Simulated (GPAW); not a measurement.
# 1T-SiTe2 monolayer: work function by functional and basis

Wanted: work functions and dipole of 1T-SiTe2 monolayer, with the cost of each level.

Main program and level: GPAW 26.7.0; GPAW, PAW setups; layer in a repeated cell with vacuum, relaxation of atoms and in-plane cell, in the first sound run; inputs show where later runs differ.

This is a report of a sequence of runs, with most program output left out.

**1. Set-up**

The cell holds 3 atoms: 2 Te and 1 Si. Its edges and angles: a = 3.423 Å, b = 3.423 Å, c = 20.721 Å, α = 90.0°, β = 90.0°, γ = 120.0°. Vacuum lies along c.

**2. Relaxing the atoms**

Forces are removed first; all later runs use this geometry.

Contents of run.py:

```python
import json
import numpy as np
from ase import Atoms
from ase.filters import FrechetCellFilter
from ase.optimize import BFGS
from gpaw import GPAW, PW

slab = Atoms(
    ['Te', 'Si', 'Te'],
    positions=[
        [1.71130, 0.98802, 9.00000],
        [0.00000, 0.00000, 10.36032],
        [-0.00000, 1.97604, 11.72065]],
    cell=[[3.4226, 0.0, 0.0], [-1.7113, 2.96406, 0.0], [0.0, 0.0, 20.7206]],
    pbc=[True, True, True])

slab.calc = GPAW(mode=PW(600), xc='PBE', kpts={'size': (9, 9, 1), 'gamma': True},
                 occupations={'name': 'fermi-dirac', 'width': 0.05}, nbands='200%',
                 convergence={'density': 1e-05}, maxiter=200,
                 symmetry={'tolerance': 1e-3}, txt='slab.txt')
result = {}
# The in-plane cell is free; stress needs a cell that repeats along all three vectors
path = []
opt = BFGS(FrechetCellFilter(slab, mask=[1, 1, 0, 0, 0, 1]), maxstep=0.2)
opt.attach(lambda: path.append((slab.get_potential_energy(), slab.positions.tolist(), slab.get_forces().tolist())))
result['relaxed'] = bool(opt.run(fmax=0.02, steps=45))
result['path'] = path
result['cell'] = slab.cell.tolist()
print('in-plane lattice', slab.cell.cellpar().round(4)[[0, 1, 5]])
energy = slab.get_potential_energy()
fermi = slab.calc.get_fermi_level()
v = slab.calc.get_electrostatic_potential().mean((0, 1)) - fermi
n = slab.calc.get_pseudo_density().mean((0, 1))
L = slab.cell[2, 2]
z = np.arange(len(v)) * L / len(v)
low, high = slab.positions[:, 2].min(), slab.positions[:, 2].max()
below, above = np.interp([low - 6.8, high + 6.8], z, v)
slopes = [np.interp(x, z, np.gradient(v, z)) for x in (low - 6.8, high + 6.8)]
eps = np.array([[slab.calc.get_eigenvalues(k, s) for k in range(len(slab.calc.get_ibz_k_points()))]
                for s in range(slab.calc.get_number_of_spins())]) - fermi
top, bottom = eps[eps < 0].max(), eps[eps > 0].min()
dipole = slab.get_dipole_moment()[2]
print(f'energy {energy:.4f} eV, Fermi level {fermi:.4f} eV, dipole {dipole:.5f} e A')
print(f'potential 6.8 A off the faces, from the Fermi level: lower {below:.4f} eV, upper {above:.4f} eV')
print(f'slope of the potential there: lower {slopes[0]:.5f}, upper {slopes[1]:.5f} eV/A')
print(f'nearest levels on the mesh: {top:.4f} and {bottom:.4f} eV')
print('magnetic moment', round(slab.get_magnetic_moment(), 3))
result.update(energy=energy, fermi=fermi, dipole=dipole, below=below, above=above, slopes=slopes, edges=[top, bottom],
              z=z.tolist(), v=v.tolist(), n=n.tolist(), positions=slab.positions.tolist(),
              forces=slab.get_forces(apply_constraint=False).tolist(), moments=slab.get_magnetic_moments().tolist())
json.dump(result, open('result.json', 'w'))
```

Command:

```
$ OMP_NUM_THREADS=1 OPENBLAS_NUM_THREADS=1 python run.py
```

The job ended after 3.9 min (1 thread of Arm Neoverse V2, shared host; peak memory 0.35 GiB).

This step gave:

| Quantity | Value |
| --- | --- |
| dipole along the normal | -8.76e-5 e·Å |
| levels nearest the Fermi level on the mesh | -0.02179, 0.02892 eV from the Fermi level |

Table of electrostatic potential energy of an electron (without an applied field's), less the Fermi level, planar mean by z:

z (Å), electrostatic potential energy of an electron (without an applied field's), less the Fermi level, planar mean (eV) and a bar from the least value:
```
      0.0        4.8 ##############################
      0.5        4.8 ##############################
      1.0        4.8 ##############################
      1.5        4.8 ##############################
      2.0        4.8 ##############################
      2.5        4.8 ##############################
      3.0        4.8 ##############################
      3.5        4.8 ##############################
      4.0        4.8 ##############################
      4.5        4.8 ##############################
      5.0        4.8 ##############################
      5.5        4.8 ##############################
      6.0        4.7 ##############################
      6.5        4.7 ##############################
      7.0        4.3 #############################
      7.5        2.9 ############################
      8.0       -2.2 #####################
      8.5      -14.4 ####
      9.0      -14.3 ####
      9.5       -4.6 #################
     10.0       -6.6 ###############
     10.5       -9.1 ###########
     11.0       -4.2 ##################
     11.5       -9.1 ###########
     12.0      -17.6 
     12.5       -7.0 ##############
     13.0        1.4 #########################
     13.5        3.9 #############################
     14.0        4.6 ##############################
     14.5        4.7 ##############################
     15.0        4.8 ##############################
     15.5        4.8 ##############################
     16.0        4.8 ##############################
     16.5        4.8 ##############################
     17.0        4.8 ##############################
     17.5        4.8 ##############################
     18.0        4.8 ##############################
     18.5        4.8 ##############################
     19.0        4.8 ##############################
     19.5        4.8 ##############################
     20.0        4.8 ##############################
     20.5        4.8 ##############################
```

The pseudo valence density, planar mean oscillates, so the rows of the table below give means over windows of 1.04 Å about each position, cut where the curve ends. Its maxima inside the range that stand out by 2 % of the span (Å: e/Å³): 8.3: 0.257, 9.3: 0.331, 11.4: 0.331, 12.4: 0.257. Its minima: 8.8: 0.109, 10.4: 0.176, 11.9: 0.109.

The pseudo valence density, planar mean by z; means over each step:

```
z (Å)  pseudo valence density, planar mean (e/Å³)
 3.64                                      2.4e-6
 4.68                                      4.4e-5
 5.72                                      8.0e-4
 6.76                                      0.0145
 7.80                                       0.154
 8.84                                       0.205
 9.88                                       0.250
10.92                                       0.260
11.96                                       0.200
13.00                                       0.138
14.04                                      0.0117
15.08                                      6.5e-4
16.12                                      3.6e-5
17.16                                      2.0e-6
```

The relaxation lowered the energy of the cell by 2.86 eV (energies extrapolated to zero smearing; the optimiser's log prints free energies). The largest force left on a free atom is 0.0031 eV/Å.

**3. Plane waves, PBE**

With the geometry fixed, the planar mean of the potential gives the vacuum level on each side.

This step: GPAW, PAW setups; slab in vacuum (GPAW 26.7.0).

The cell differs from the one that the last finished run ended in (c 20.721 → 21.246 Å).

Edit run.py of step 2 so:

```diff
@@ -3,4 +3,2 @@
 from ase import Atoms
-from ase.filters import FrechetCellFilter
-from ase.optimize import BFGS
 from gpaw import GPAW, PW
@@ -10,21 +8,14 @@
     positions=[
-        [1.71130, 0.98802, 9.00000],
-        [0.00000, 0.00000, 10.36032],
-        [-0.00000, 1.97604, 11.72065]],
-    cell=[[3.4226, 0.0, 0.0], [-1.7113, 2.96406, 0.0], [0.0, 0.0, 20.7206]],
-    pbc=[True, True, True])
+        [1.89626, 1.09480, 9.00000],
+        [0.00000, -0.00000, 10.62293],
+        [0.00000, 2.18961, 12.24586]],
+    cell=[[3.79251, -0.0, 0.0], [-1.89626, 3.28441, 0.0], [0.0, 0.0, 21.2459]],
+    pbc=[True, True, False])
 
-slab.calc = GPAW(mode=PW(600), xc='PBE', kpts={'size': (9, 9, 1), 'gamma': True},
+slab.calc = GPAW(mode=PW(400), xc='PBE', kpts={'size': (9, 9, 1), 'gamma': True},
                  occupations={'name': 'fermi-dirac', 'width': 0.05}, nbands='200%',
                  convergence={'density': 1e-05}, maxiter=200,
+                 poissonsolver={'dipolelayer': 'xy'},
                  symmetry={'tolerance': 1e-3}, txt='slab.txt')
 result = {}
-# The in-plane cell is free; stress needs a cell that repeats along all three vectors
-path = []
-opt = BFGS(FrechetCellFilter(slab, mask=[1, 1, 0, 0, 0, 1]), maxstep=0.2)
-opt.attach(lambda: path.append((slab.get_potential_energy(), slab.positions.tolist(), slab.get_forces().tolist())))
-result['relaxed'] = bool(opt.run(fmax=0.02, steps=45))
-result['path'] = path
-result['cell'] = slab.cell.tolist()
-print('in-plane lattice', slab.cell.cellpar().round(4)[[0, 1, 5]])
 energy = slab.get_potential_energy()
```

Wall time 14 s (1 thread); peak memory 0.19 GiB.

Numbers from this step:

```
dipole along the normal                    : -0.001045 e·Å
levels nearest the Fermi level on the mesh : -0.02154, 0.02858 eV from the Fermi level
upper work function                        : 4.768 eV
lower work function                        : 4.762 eV
```

The electrostatic potential energy of an electron (without an applied field's), less the Fermi level, planar mean by z:

| z (Å) | electrostatic potential energy of an electron (without an applied field's), less the Fermi level, planar mean (eV) |
| --- | --- |
| 0.0 | 4.76 |
| 0.5 | 4.76 |
| 1.0 | 4.76 |
| 1.5 | 4.76 |
| 2.0 | 4.76 |
| 2.5 | 4.76 |
| 3.0 | 4.76 |
| 3.5 | 4.76 |
| 4.0 | 4.76 |
| 4.5 | 4.76 |
| 5.0 | 4.76 |
| 5.5 | 4.76 |
| 6.0 | 4.75 |
| 6.5 | 4.71 |
| 7.0 | 4.54 |
| 7.5 | 3.86 |
| 8.0 | 1.23 |
| 8.5 | -7.45 |
| 9.0 | -17.7 |
| 9.5 | -8.72 |
| 10.0 | -4.24 |
| 10.5 | -9.22 |
| 11.0 | -6.38 |
| 11.5 | -4.82 |
| 12.0 | -14.6 |
| 12.5 | -14.0 |
| 13.0 | -1.92 |
| 13.5 | 2.99 |
| 14.0 | 4.33 |
| 14.5 | 4.66 |
| 15.0 | 4.74 |
| 15.5 | 4.76 |
| 16.0 | 4.77 |
| 16.5 | 4.77 |
| 17.0 | 4.77 |
| 17.5 | 4.77 |
| 18.0 | 4.77 |
| 18.5 | 4.77 |
| 19.0 | 4.77 |
| 19.5 | 4.77 |
| 20.0 | 4.77 |
| 20.5 | 4.77 |
| 21.0 | 4.77 |

The pseudo valence density, planar mean oscillates, so the rows of the table below give means over windows of 1.08 Å about each position, cut where the curve ends. Its maxima inside the range that stand out by 2 % of the span (Å: e/Å³): 8.5: 0.260, 9.5: 0.329, 11.7: 0.329, 12.8: 0.261. Its minima: 8.9: 0.112, 10.6: 0.177, 12.4: 0.112.

Table of pseudo valence density, planar mean by z; means over each step:

z (Å), pseudo valence density, planar mean (e/Å³) and a bar:
```
     3.78      0.000 
     4.86      0.000 
     5.94      0.001 
     7.02      0.015 ##
     8.10      0.159 #################
     9.18      0.215 #######################
    10.26      0.236 ##########################
    11.34      0.275 ##############################
    12.42      0.192 #####################
    13.50      0.091 ##########
    14.58      0.006 #
    15.66      0.000 
    16.74      0.000
```

The potential is flat to 8.3e-5 eV/Å where it is read, so the vacuum is wide enough.

**4. Self-consistent run: xc = "revPBE"**

The same geometry under revPBE, to see how far the functional moves the levels against the vacuum.

Edit run.py of step 3 so:

```diff
@@ -14,3 +14,3 @@
 
-slab.calc = GPAW(mode=PW(400), xc='PBE', kpts={'size': (9, 9, 1), 'gamma': True},
+slab.calc = GPAW(mode=PW(400), xc='revPBE', kpts={'size': (9, 9, 1), 'gamma': True},
                  occupations={'name': 'fermi-dirac', 'width': 0.05}, nbands='200%',
```

Wall time 14 s (1 thread); peak memory 0.19 GiB.

This step gave:

```yaml
dipole_along_the_normal: -0.001042 e·Å
levels_nearest_the_fermi_level_on_the_mesh: -0.03215, 0.04480 eV from the Fermi level
upper_work_function: 4.660 eV
lower_work_function: 4.653 eV
```

Table of electrostatic potential energy of an electron (without an applied field's), less the Fermi level, planar mean by z:

| z (Å) | electrostatic potential energy of an electron (without an applied field's), less the Fermi level, planar mean (eV) |
| --- | --- |
| 0.0 | 4.66 |
| 0.5 | 4.65 |
| 1.0 | 4.65 |
| 1.5 | 4.65 |
| 2.0 | 4.65 |
| 2.5 | 4.65 |
| 3.0 | 4.65 |
| 3.5 | 4.65 |
| 4.0 | 4.65 |
| 4.5 | 4.65 |
| 5.0 | 4.65 |
| 5.5 | 4.65 |
| 6.0 | 4.64 |
| 6.5 | 4.60 |
| 7.0 | 4.43 |
| 7.5 | 3.77 |
| 8.0 | 1.14 |
| 8.5 | -7.53 |
| 9.0 | -17.7 |
| 9.5 | -8.79 |
| 10.0 | -4.31 |
| 10.5 | -9.30 |
| 11.0 | -6.46 |
| 11.5 | -4.89 |
| 12.0 | -14.7 |
| 12.5 | -14.1 |
| 13.0 | -2.00 |
| 13.5 | 2.90 |
| 14.0 | 4.22 |
| 14.5 | 4.55 |
| 15.0 | 4.63 |
| 15.5 | 4.65 |
| 16.0 | 4.66 |
| 16.5 | 4.66 |
| 17.0 | 4.66 |
| 17.5 | 4.66 |
| 18.0 | 4.66 |
| 18.5 | 4.66 |
| 19.0 | 4.66 |
| 19.5 | 4.66 |
| 20.0 | 4.66 |
| 20.5 | 4.66 |
| 21.0 | 4.66 |

Table of pseudo valence density, planar mean by z:

```csv
z (Å),"pseudo valence density, planar mean (e/Å³)"
0.00,-6.4e-7
0.65,6.7e-7
1.08,6.8e-7
1.73,-6.7e-7
2.17,-6.7e-7
2.82,8.4e-7
3.47,0
3.90,1.0e-6
4.55,1.2e-5
5.20,6.4e-5
5.64,2.1e-4
6.29,0.00128
6.72,0.00428
7.37,0.0265
8.02,0.138
8.46,0.260
9.11,0.124
9.76,0.316
10.19,0.242
10.84,0.200
11.27,0.279
11.92,0.256
12.57,0.220
13.01,0.210
13.66,0.0476
14.31,0.00787
14.74,0.00233
15.39,3.9e-4
15.83,1.2e-4
16.48,1.9e-5
17.13,4.2e-6
17.56,1.9e-6
18.21,-5.6e-7
18.86,7.5e-7
19.29,7.1e-7
19.95,-6.6e-7
20.38,-6.5e-7
21.03,6.6e-7
```

Force by atom:

| atom | x (eV/Å) | y (eV/Å) | z (eV/Å) | size |
| --- | --- | --- | --- | --- |
| Te1 | 0.0000 | 0.0000 | -0.0656 | 0.0656 |
| Si2 | 0.0000 | 0.0000 | 0.0000 | 0.0000 |
| Te3 | 0.0000 | 0.0000 | 0.0656 | 0.0656 |

The upper face's work function is 4.660 eV, against 4.768 eV in the first plane-wave PBE run at this geometry.

**5. OptPBE vdW: xc = "optPBE-vdW"**

The same geometry under optPBE-vdW, to see how far the functional moves the levels against the vacuum (the van der Waals functionals take revPBE setups).

Edit run.py of step 4 so:

```diff
@@ -14,3 +14,3 @@
 
-slab.calc = GPAW(mode=PW(400), xc='revPBE', kpts={'size': (9, 9, 1), 'gamma': True},
+slab.calc = GPAW(mode=PW(400), xc='optPBE-vdW', kpts={'size': (9, 9, 1), 'gamma': True},
                  occupations={'name': 'fermi-dirac', 'width': 0.05}, nbands='200%',
```

Wall time 22 s (1 thread); peak memory 0.35 GiB.

This step gave:

```
levels nearest the Fermi level on the mesh : -0.03952, 0.05964 eV from the Fermi level
upper work function                        : 4.962 eV
lower work function                        : 4.956 eV
```

Electrostatic potential energy of an electron (without an applied field's), less the Fermi level, planar mean against z:

z (Å), electrostatic potential energy of an electron (without an applied field's), less the Fermi level, planar mean (eV) and a bar from the least value:
```
        0        5.0 ##############################
        1        5.0 ##############################
        2        5.0 ##############################
        3        5.0 ##############################
        4        5.0 ##############################
        5        5.0 ##############################
        6        4.9 ##############################
        7        4.7 ##############################
        8        1.3 #########################
        9      -17.6 
       10       -4.3 ##################
       11       -6.4 ###############
       12      -14.6 ####
       13       -1.9 #####################
       14        4.5 #############################
       15        4.9 ##############################
       16        5.0 ##############################
       17        5.0 ##############################
       18        5.0 ##############################
       19        5.0 ##############################
       20        5.0 ##############################
       21        5.0 ##############################
```

The upper face's work function is 4.962 eV, against 4.768 eV in the first plane-wave PBE run at this geometry.

**6. Self-consistent run: xc = "LDA"**

The same geometry under LDA, to see how far the functional moves the levels against the vacuum.

Edit run.py of step 5 so:

```diff
@@ -14,3 +14,3 @@
 
-slab.calc = GPAW(mode=PW(400), xc='optPBE-vdW', kpts={'size': (9, 9, 1), 'gamma': True},
+slab.calc = GPAW(mode=PW(400), xc='LDA', kpts={'size': (9, 9, 1), 'gamma': True},
                  occupations={'name': 'fermi-dirac', 'width': 0.05}, nbands='200%',
```

Wall time 13 s (1 thread); peak memory 0.18 GiB.

Numbers from this step:

- dipole along the normal: -0.001057 e·Å
- levels nearest the Fermi level on the mesh: -0.009455, 0.01097 eV from the Fermi level
- upper work function: 5.052 eV
- lower work function: 5.046 eV

The upper face's work function is 5.052 eV, against 4.768 eV in the first plane-wave PBE run at this geometry.

**7. Self-consistent run: xc = "vdW-DF2"**

The same geometry under vdW-DF2, to see how far the functional moves the levels against the vacuum (the van der Waals functionals take revPBE setups).

Edit run.py of step 6 so:

```diff
@@ -14,3 +14,3 @@
 
-slab.calc = GPAW(mode=PW(400), xc='LDA', kpts={'size': (9, 9, 1), 'gamma': True},
+slab.calc = GPAW(mode=PW(400), xc='vdW-DF2', kpts={'size': (9, 9, 1), 'gamma': True},
                  occupations={'name': 'fermi-dirac', 'width': 0.05}, nbands='200%',
```

Elapsed: 22 s, on 1 thread; peak memory 0.35 GiB.

This step gave:

```yaml
dipole_along_the_normal: -0.001042 e·Å
levels_nearest_the_fermi_level_on_the_mesh: -0.04107, 0.06698 eV from the Fermi level
upper_work_function: 5.087 eV
lower_work_function: 5.081 eV
```

Electrostatic potential energy of an electron (without an applied field's), less the Fermi level, planar mean against z:

z (Å), electrostatic potential energy of an electron (without an applied field's), less the Fermi level, planar mean (eV) and a bar from the least value:
```
        0        5.1 ##############################
        1        5.1 ##############################
        2        5.1 ##############################
        3        5.1 ##############################
        4        5.1 ##############################
        5        5.1 ##############################
        6        5.1 ##############################
        7        4.8 ##############################
        8        1.3 #########################
        9      -17.8 
       10       -4.4 ##################
       11       -6.5 ###############
       12      -14.8 ####
       13       -1.9 #####################
       14        4.6 #############################
       15        5.0 ##############################
       16        5.1 ##############################
       17        5.1 ##############################
       18        5.1 ##############################
       19        5.1 ##############################
       20        5.1 ##############################
       21        5.1 ##############################
```

The upper face's work function is 5.087 eV, against 4.768 eV in the first plane-wave PBE run at this geometry.

**8. Self-consistent run: xc = "RPBE"**

The same geometry under RPBE, to see how far the functional moves the levels against the vacuum.

Edit run.py of step 7 so:

```diff
@@ -14,3 +14,3 @@
 
-slab.calc = GPAW(mode=PW(400), xc='vdW-DF2', kpts={'size': (9, 9, 1), 'gamma': True},
+slab.calc = GPAW(mode=PW(400), xc='RPBE', kpts={'size': (9, 9, 1), 'gamma': True},
                  occupations={'name': 'fermi-dirac', 'width': 0.05}, nbands='200%',
```

Wall time 14 s (1 thread); peak memory 0.19 GiB.

Numbers from this step:

```yaml
dipole_along_the_normal: -0.001041 e·Å
levels_nearest_the_fermi_level_on_the_mesh: -0.03518, 0.04997 eV from the Fermi level
upper_work_function: 4.652 eV
lower_work_function: 4.646 eV
```

The upper face's work function is 4.652 eV, against 4.768 eV in the first plane-wave PBE run at this geometry.

(Continued in part 2 of 2.)

[Logs are printed without paths, hosts, clocks, repeated set-up lines and the standing remarks that a program may print on its own settings, such as how far it seeks lower states.]

[Hosts, paths, dates, database ids (printed as entryN), source tags and the programs' standing remarks are cut or masked in the printed files.]
